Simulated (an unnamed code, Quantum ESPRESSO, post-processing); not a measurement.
# 2H-YI2, 1 layer: response to a perpendicular field, part 5 of 6

How does 2H-YI2, 1 layer respond to a gate-like field without added charge?

Quantum ESPRESSO 7.5; plane-wave DFT, PBE, GBRV ultrasoft pseudopotentials; geometry and cross-check by the unnamed code with PAW datasets.

So far. Step 11 (Self-consistent run: field 0.3 V/Å): The dipole goes from 0.0000 to 0.1444 e Å, 0.4811 e Å per V/Å. Step 12 (Potential by pp.x): The slope in the vacuum is 0.300 eV/Å for an applied 0.30 V/Å, as it should be.

## Step 13: Bands along a path: field 0.3 V/Å

File f3.bands.in:

```
&control
  prefix = 'f3.bands'
  outdir = './out'
  pseudo_dir = './pseudo'
  calculation = 'bands'
  tefield = .true.
  dipfield = .true.
/
&system
  ibrav = 0
  nat = 3
  ntyp = 2
  ecutwfc = 40
  ecutrho = 200
  occupations = 'smearing'
  smearing = 'fd'
  degauss = 0.004
  edir = 3
  emaxpos = 0.97
  eopreg = 0.04
  eamp = 0.00583407
  nbnd = 18
/
&electrons
  conv_thr = 1e-07
  mixing_beta = 0.4
  electron_maxstep = 120
  mixing_mode = 'local-TF'
/
ATOMIC_SPECIES
  I   126.9045  i_pbe_v1.uspp.F.UPF
  Y   88.9058  y_pbe_v1.4.uspp.F.UPF
CELL_PARAMETERS angstrom
  4.12499279485760 -0.00000000000000 -0.00000000000000
  -2.06249639742880 3.57234855077445 0.00000000000000
  -0.00000000000000 -0.00000000000000 21.17745602050000
ATOMIC_POSITIONS crystal
  I   0.333333333333 0.666666666667 0.406358414480
  Y   0.000000000000 -0.000000000000 0.500000007619
  I   0.333333333333 0.666666666667 0.593641577900
K_POINTS crystal_b
4
  0.0000000000 0.0000000000 0.0000000000 14
  0.5000000000 0.0000000000 0.0000000000 14
  0.3333333333 0.3333333333 0.0000000000 14
  0.0000000000 0.0000000000 0.0000000000 1
```

On the command line:

```
$ cp -r out/f3.save out/f3.bands.save
$ cp out/f3.xml out/f3.bands.xml
$ OMP_NUM_THREADS=1 mpirun -n 4 pw.x -nk 4 -in f3.bands.in > f3.bands.out
```

Numbers of over 12 decimals in the logs are rounded to 6 here.

What it wrote:

```text
[banner, memory and clock lines left out]
Program PWSCF v.7.5 starts
[citation notice left out]

[...]
bravais-lattice index     =            0
     lattice parameter (alat)  =       7.7951  a.u.
     unit-cell volume          =    2105.9469 (a.u.)^3
     number of atoms/cell      =            3
     number of atomic types    =            2
     number of electrons       =        25.00
     number of Kohn-Sham states=           18
     kinetic-energy cutoff     =      40.0000  Ry
     charge density cutoff     =     200.0000  Ry
     Exchange-correlation=  SLA  PW   PBX  PBC
                           (   1   4   3   4   0   0   0)

[...]
PseudoPot. # 1 for I  read from file:
     ./pseudo/i_pbe_v1.uspp.F.UPF
     Pseudo is Ultrasoft + core correction, Zval =  7.0
     Generated by new atomic code, or converted to UPF format
     Using radial grid of  893 points,  6 beta functions with:
                l(1) =   0
                l(2) =   0
                l(3) =   1
                l(4) =   1
                l(5) =   2
                l(6) =   2
     Q(r) pseudized with  8 coefficients,  rinner =    1.500   1.500   1.500
                                                       1.500   1.500

     PseudoPot. # 2 for Y  read from file:
     ./pseudo/y_pbe_v1.4.uspp.F.UPF
     Pseudo is Ultrasoft + core correction, Zval = 11.0
     Generated by new atomic code, or converted to UPF format
     Using radial grid of  885 points,  6 beta functions with:
                l(1) =   0
                l(2) =   0
                l(3) =   1
                l(4) =   1
                l(5) =   2
                l(6) =   2
     Q(r) pseudized with  8 coefficients,  rinner =    1.200   1.200   1.200
                                                       1.200   1.200

     atomic species   valence    mass     pseudopotential
     I                 7.00   126.90450     I ( 1.00)
     Y                11.00    88.90580     Y ( 1.00)

     No symmetry found

[...]
number of k points=    43  Fermi-Dirac smearing, width (Ry)=  0.0040
[...]
Dense  grid:   100819 G-vectors     FFT dimensions: (  36,  36, 192)

     Smooth grid:    72065 G-vectors     FFT dimensions: (  32,  32, 162)

     Check: negative core charge=   -0.000002

     The potential is recalculated from file :
     ./out/f3.bands.save/charge-density

     negative rho (up, down):  2.648E-04 0.000E+00

     Adding external electric field

     Computed dipole along edir(3) :
        Dipole                0.2728 Ry au,          0.6934 Debye
        Dipole field          0.0016 Ry au,

        E field amplitude [Ha a.u.]:  5.8341E-03
        Potential amp.        0.3232 Ry
        Total length         38.4188 bohr

     Starting wfcs are   21 randomized atomic wfcs

     Band Structure Calculation
     Davidson diagonalization with overlap

     ethr =  4.00E-10,  avg # of iterations = 52.6

     End of band structure calculation

          k = 0.0000 0.0000 0.0000 (  8967 PWs)   bands (ev):

   -43.4660 -23.5468 -23.3998 -23.3998 -14.2065 -13.7886  -5.3568  -3.4036
    -2.9501  -2.9501  -2.6467  -2.6467   0.6378   1.7303   1.8212   1.8212
     2.1181   2.1181

          k = 0.0357 0.0206 0.0000 (  8997 PWs)   bands (ev):

   -43.4659 -23.5463 -23.4016 -23.4002 -14.2002 -13.7857  -5.3463  -3.4072
    -2.9975  -2.9523  -2.6792  -2.6595   0.6331   1.7776   1.8078   1.8267
     2.0999   2.1370

[...]
```

Band numbers count within the set of bands kept for display. The electronic bands at the labelled points (eV, zero at the Fermi level; # counts the bands kept):

```csv
point,#3,#4,#5,#6,#7,#8,#9,#10
Γ,-3.17,-3.17,-2.86,-2.86,0.42,1.51,1.61,1.61
halfway,-4.18,-3.49,-3.37,-3.20,-0.02,1.64,1.94,1.98
M,-4.66,-3.72,-3.50,-3.32,-0.36,2.24,2.50,2.81
halfway,-4.62,-4.05,-3.91,-3.50,0.02,2.31,2.57,2.76
K,-4.66,-4.58,-4.30,-3.52,0.47,1.88,2.39,2.83
halfway,-4.30,-3.76,-3.47,-3.32,0.01,1.52,2.06,2.31
Γ,-3.17,-3.17,-2.86,-2.86,0.42,1.51,1.61,1.61
```

Upper empty bands that drop with the field can be states of the vacuum, held by the sawtooth; they depend on the cell's width.

## Step 14: Density by pp.x

plot_num = 0 writes the valence density.

File f0.rho.in:

```
&inputpp
  prefix = 'f0'
  outdir = './out'
  filplot = 'f0.rho.dat'
  plot_num = 0
/
```

On the command line:

```
$ OMP_NUM_THREADS=1 mpirun -n 4 pp.x -in f0.rho.in > f0.rho.out
```

What it wrote:

```text
[banner, memory and clock lines left out]
Program POST-PROC v.7.5 starts

          URL

     ./out/f0.save/

     IMPORTANT: XC functional enforced from input :
     Exchange-correlation= PBE
                           (   1   4   3   4   0   0   0)
     Any further DFT definition will be discarded
     Please, verify this is what you really want

     Check: negative core charge=   -0.000002

     negative rho (up, down):  2.662E-04 0.000E+00

     Adding external electric field

     Computed dipole along edir(3) :
        Dipole                0.0001 Ry au,          0.0001 Debye
        Dipole field          0.0000 Ry au,

        Potential amp.       -0.0000 Ry
        Total length         38.4188 bohr

     Calling punch_plot, plot_num =   0
     Writing data to file  f0.rho.dat
     Message from routine chdens:
     namelist plot not found or invalid, exiting
```

This step gave:

```
electrons by integration : 25.00 e
```

Mean over planes. The valence density, planar mean by z:

z (Å), valence density, planar mean (e/Å³) and a bar:
```
      4.5      0.000 
      5.0      0.000 
      5.5      0.000 
      6.0      0.001 
      6.5      0.005 
      7.0      0.023 #
      7.5      0.089 #####
      8.0      0.199 ############
      8.5      0.249 ###############
      9.0      0.237 ##############
      9.5      0.216 #############
     10.0      0.342 #####################
     10.5      0.491 ##############################
     11.0      0.445 ###########################
     11.5      0.214 #############
     12.0      0.240 ###############
     12.5      0.258 ################
     13.0      0.210 #############
     13.5      0.132 ########
     14.0      0.037 ##
     14.5      0.009 #
     15.0      0.002 
     15.5      0.000 
     16.0      0.000 
     16.5      0.000
```

Valence density in the ca plane at fractional y = 0.667, with atoms of I within 0.2 Å of it. It is the smooth field of the valence electrons, not physical close to the nuclei.

Ten steps, logarithmic in the rise over the least value, from '0' (0.0 e/Å³) to '9' (1.3 e/Å³), each cell a mean:
```
00000000000000012344444555544444321000000000
00000000000000001233344566544433221000000000
00000000000000012344444455544444321000000000
00000000000000123466665555555666543100000000
00000000000000135678877544567888764210000000
00000000000000246887787644578877875310000000
00000000000001247879878654578798886320000000
00000000000001257879978654578698786320000000
00000000000001246887787654578877875310000000
00000000000000135788887544567888764210000000
00000000000000123566665555556666543100000000
```
Columns run along c (16.0 Å, from fractional 0.08 to 0.83 of the cell), rows up along a (4.1 Å). Atoms in or near the plane, at fractional coordinates: I at (0.41, 0.33), I at (0.59, 0.33).

The density integrates to 25.000 electrons, as the 25 of the input ask.

## Step 15: Valence density

File f2.rho.in:

```
&inputpp
  prefix = 'f2'
  outdir = './out'
  filplot = 'f2.rho.dat'
  plot_num = 0
/
```

On the command line:

```
$ OMP_NUM_THREADS=1 mpirun -n 4 pp.x -in f2.rho.in > f2.rho.out
```

## Step 16: Charge moved by a field of 0.2 V/Å

This step gave:

| Property | Result |
| --- | --- |
| largest charge moved across a plane | 0.001058 e/Å² |
| dipole step | -1.181 eV |

Planar mean against z:

```csv
z (Å),planar mean (e/Å³)
2,1.4e-8
3,1.2e-7
4,1.1e-6
5,1.0e-5
6,8.7e-5
7,4.9e-4
8,3.5e-4
9,6.2e-5
10,-1.7e-4
11,9.5e-5
12,-3.1e-5
13,-2.6e-4
14,-5.9e-4
15,-1.1e-4
16,-1.3e-5
17,-1.2e-6
18,-1.0e-7
19,-9.3e-9
```

The running integral, electrons below z by z:

```csv
z (Å),"running integral, electrons below z (e/Å²)"
3,6.2e-8
4,5.5e-7
5,5.2e-6
6,4.7e-5
7,3.2e-4
8,8.9e-4
9,0.00105
10,9.2e-4
11,9.1e-4
12,0.00105
13,9.1e-4
14,3.4e-4
15,4.7e-5
16,4.7e-6
17,4.2e-7
18,3.7e-8
```

## Step 17: Polarisability from the dipole between 0 and 0.1 V/A

Numbers from this step:

* change of slope in the vacuum: 0.10000 eV/Å
* polarisability a cell: 6.935 Å³
* sheet polarisability 4πα/A: 5.914 Å

Table of change of the potential energy, second field less first by z:

z (Å), change of the potential energy, second field less first (eV) and a bar from the least value:
```
        0     -0.381 ######
        1     -0.663 
        2     -0.563 ##
        3     -0.463 #####
        4     -0.363 #######
        5     -0.263 #########
        6     -0.164 ###########
        7     -0.076 #############
        8     -0.029 ###############
        9     -0.018 ###############
       10     -0.011 ###############
       11      0.008 ###############
       12      0.017 ################
       13      0.026 ################
       14      0.064 #################
       15      0.148 ###################
       16      0.246 #####################
       17      0.346 #######################
       18      0.446 #########################
       19      0.546 ############################
       20      0.646 ##############################
       21     -0.079 #############
```

## Step 18: Dipole against field

Table of dipole along the normal, dipole moment by applied field:

| applied field (V/Å) | dipole along the normal, dipole moment (e·Å) |
| --- | --- |
| 0.000 | 2.1e-5 |
| 0.100 | 0.0482 |
| 0.200 | 0.0962 |
| 0.300 | 0.144 |

## Step 19: The same in the unnamed code: field 0.1 V/Å

As a check, the same structure is run in the unnamed code.

Level of this step: plane-wave DFT, PBE, unnamed-code PAW (unnamed code).

File input.yaml:

```yaml
crystal:
  lattice:
    - [4.1249927949, 0.0, 0.0]
    - [-2.0624963974, 3.5723485508, 0.0]
    - [0.0, 0.0, 21.1774560205]
  atoms:
    - { symbol: I, position: [0.3333333333, 0.6666666667, 0.4063584145] }
    - { symbol: "Y", position: [0.0, 0.0, 0.5000000076] }
    - { symbol: I, position: [0.3333333333, 0.6666666667, 0.5936415779] }
kpoints:
  mp_grid: { grid: [6, 6, 1] }
hamiltonian:
  xc: pbe
scf:
  occupations: { method: fermi_dirac, width: 0.054 }
  convergence: { dr2_threshold: 1.0e-09 }
efield:
  axis: 3
  dipole_correction: true
  ramp_position: 0.97
  ramp_width: 0.04
  amplitude: 0.1
output:
  write_potential: true
  write_density: true
  volumetric_format: npy
```

On the command line:

```
$ dft run input.yaml --threads 4 --pin off --max-ram 8192MiB --backend cpu --events-out ev --progress --plain --runs-dir out
```

What it wrote:

```text
[...]
Crystal: 3 atoms, lattice volume = 312.069 Å³
Basis set: ecut = 420 eV, 6023 PW (Γ)
Bands: 27, of which v1, the nominal top of the filled ones, is band 23 counted from 1 (22 counted from 0)
Symmetry: 6 space group operations
k-points: 7 of 36 (time reversal used)
[...]
SCF iter  12: F=-18878.289569 eV  HF=-18878.289569 eV  |F-HF|=1.08e-9  |Δ(HF+E_count)|=   2.94e-9  Δρ=3.57e-7  dr2=4.40e-10  ethr=2.22e-12  p=0.048 e·Å  D=2.79e-2 V/Å  ΔV_dip=-0.59 eV  dr2_dipole=6.91e-15  V_vac-E_F(+/−)=4.28/2.90 eV  ⟨swp⟩=4.1  Hψ=558  notcnv=0
SCF 1 converged in 12 iterations: F = -18878.289569 eV  dr2 = 4.40e-10
[...]
WARN: The output density's exchange-correlation potential varies sharply where the density is thin. Do not read a vacuum level from v_tot or v_xc, or from such a field of the output density. On a cell that repeats whose density bears no net charge and no dipole along the vacuum's axis use v_es (v_loc + v_h of the components); under efield.dipole_correction with no amplitude use v_es + v_field, which holds any externa [...]
SCF converged after 12 iterations
Free energy (F): -18878.289569 eV
[...]
Internal energy: -18878.249778 eV  (E = F + TS)
E sigma→0 (E₀):  -18878.269673 eV
Entropy (-TS):   -0.039791 eV (-13.264 meV/atom)
Fermi energy:    0.703271 eV
Dipole field:    D = 0.027896 V/Å  (p = 0.048109 e·Å, saw-weighted, corrected)
Work function:   not extracted (applied field tilts the vacuum); planar V_es + V_field profile in the machine report
[...]
--- Band table (eV; the first three rows and the last of 7) ---
  k-point 0: bands = [... 19 lower, -2.4512, -2.1718, -2.1718, 1.1275, 2.2591, 2.3059, 2.3059, 2.6032]
  k-point 1: bands = [... 19 lower, -2.6586, -2.4923, -2.4141, 0.9392, 2.1879, 2.4524, 2.5304, 2.9476]
  k-point 2: bands = [... 19 lower, -2.8309, -2.8092, -2.5764, 0.4641, 2.6865, 2.7999, 3.0079, 3.4599]
  k-point 6: bands = [... 19 lower, -3.8737, -3.5986, -2.8304, 1.1732, 2.5795, 3.0939, 3.5305, 3.9533]
```

Run time: 2.1 s. Hardware: 4 threads; peak memory 0.61 GiB.

This step gave:

- free energy: -18878.2896 eV
- energy at zero smearing: -18878.2697 eV
- smearing term TS: 0.03979 eV
- Fermi energy: 0.7033 eV
- dipole along the normal: 0.04811 e·Å

At 0.1 V/Å the unnamed code's dipole is 0.0481 e Å against 0.0482 from pw.x.

## Step 20: The same in the unnamed code: field -0.1 V/Å

input.yaml, as its differences from the input of step 19:

```diff
@@ -21,3 +21,3 @@
   ramp_width: 0.04
-  amplitude: 0.1
+  amplitude: -0.1
 output:
```

What it wrote:

```text
[...]
Crystal: 3 atoms, lattice volume = 312.069 Å³
Basis set: ecut = 420 eV, 6023 PW (Γ)
Bands: 27, of which v1, the nominal top of the filled ones, is band 23 counted from 1 (22 counted from 0)
Symmetry: 6 space group operations
k-points: 7 of 36 (time reversal used)
[...]
--- Band table (eV; the first three rows and the last of 7) ---
  k-point 0: bands = [... 19 lower, -2.4817, -2.2023, -2.2023, 1.0970, 2.2286, 2.2754, 2.2754, 2.5727]
  k-point 1: bands = [... 19 lower, -2.6892, -2.5228, -2.4446, 0.9086, 2.1573, 2.4218, 2.4999, 2.9170]
  k-point 2: bands = [... 19 lower, -2.8614, -2.8397, -2.6070, 0.4336, 2.6560, 2.7694, 2.9773, 3.4294]
  k-point 6: bands = [... 19 lower, -3.9042, -3.6291, -2.8609, 1.1426, 2.5490, 3.0633, 3.4999, 3.9227]
[key lines of the parts left out:]
SCF converged after 12 iterations
Free energy (F): -18878.289570 eV
Fermi energy:    0.672733 eV
Dipole field:    D = -0.027903 V/Å  (p = -0.048121 e·Å, saw-weighted, corrected)
```

Wall time 2.1 s (4 threads); peak memory 0.6 GiB.

This step gave:

```
Fermi energy            : 0.6727 eV
dipole along the normal : -0.04812 e·Å
```

## Step 21: Dipole against field, the unnamed code

Table of dipole along the normal, dipole moment by applied field:

```
applied field (V/Å)  dipole along the normal, dipole moment (e·Å)
            -0.1000                                       -0.0481
             0.0000                                       -5.8e-6
             0.1000                                        0.0481
```

(Continued in part 6 of 6.)

[Logs are printed without paths, hosts, clocks, repeated set-up lines and the standing remarks that a program may print on its own settings, such as how far it seeks lower states.]

[Hosts, paths, dates, database ids (printed as entryN), source tags and the programs' standing remarks are cut or masked in the printed files.]

[Maps of the electrostatic potential energy from the unnamed code leave out the sawtooth potential of an applied field or a dipole correction, so their vacuum need not be flat; planar profiles and work functions include it.]
